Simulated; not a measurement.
In doubt: masses and optical values from hybrid runs of this build are listed as unsure (in some of the runs), which bears on the screening that GW takes from such a start.

Two G0W0 runs on Zr2CO2 (MXene monolayer).

The cell holds 5 atoms: 1 C, 2 Zr and 2 O. Its edges and angles: a = 3.307 Å, b = 3.307 Å, c = 32.500 Å, α = 90.0°, β = 90.0°, γ = 120.0°. It derives from C1O2Zr2. Vacuum lies along c.

```xyz
5
Lattice="3.3075 0.0000 0.0000 -1.6537 2.8643 0.0000 0.0000 0.0000 32.5000" Properties=species:S:1:pos:R:3
C     0.0000    0.0000   16.2500
Zr    0.0000    1.9096   17.6482
Zr    1.6537    0.9548   14.8518
O     1.6537    0.9548   18.5666
O     0.0000    1.9096   13.9334
```

The structure was relaxed with PBE. The runs that relaxed it are not among those shown.

The first (start PBE, 3×3×1 mesh, 211 empty bands, screening to 45 eV, PAW set soft_1 files; 1 × NVIDIA H100 80GB HBM3 (shared by 6 runs) with 3 threads of AMD EPYC 7R13 (Zen 3), shared host) gave, on its mesh: starting gap 1.06 eV, G0W0 gap 1.44 eV, mean of 1 + 4πα/V (set by the cell height) 4.12, 5.8 s.

Q: The second changes start from PBE to HSE06 and mesh from 3×3×1 to 9×9×1. What does it give?

It gave: starting gap 1.71 eV, G0W0 gap 2.17 eV, mean of 1 + 4πα/V (set by the cell height) 2.10, 2 min. The G0W0 gap moves by +0.74 eV, +0.64 eV from the start and +0.09 eV from the correction. Σc changes by −0.79 eV at the valence top and +0.70 eV at the conduction bottom, and Σx − Vxc between them by −1.39 eV.

Limits: not at the basis limit; coarse mesh for a sheet; no spin-orbit coupling.

[Paths, hosts, dates, memory and timing lines, banners, echoed tables and standing remarks are left out of the program output.]

[Logs are printed without paths, hosts, clocks, repeated set-up lines and the standing remarks that a program may print on its own settings, such as how far it seeks lower states.]

[Runs of the session that timed out or met a known fault of the program may be left out.]

[Cells called generated may have been cut or substituted from an entry of the Crystallography Open Database or the Materials Project.]

[Hosts, paths, dates, database ids (printed as entryN), source tags and the programs' standing remarks are cut or masked in the printed files.]
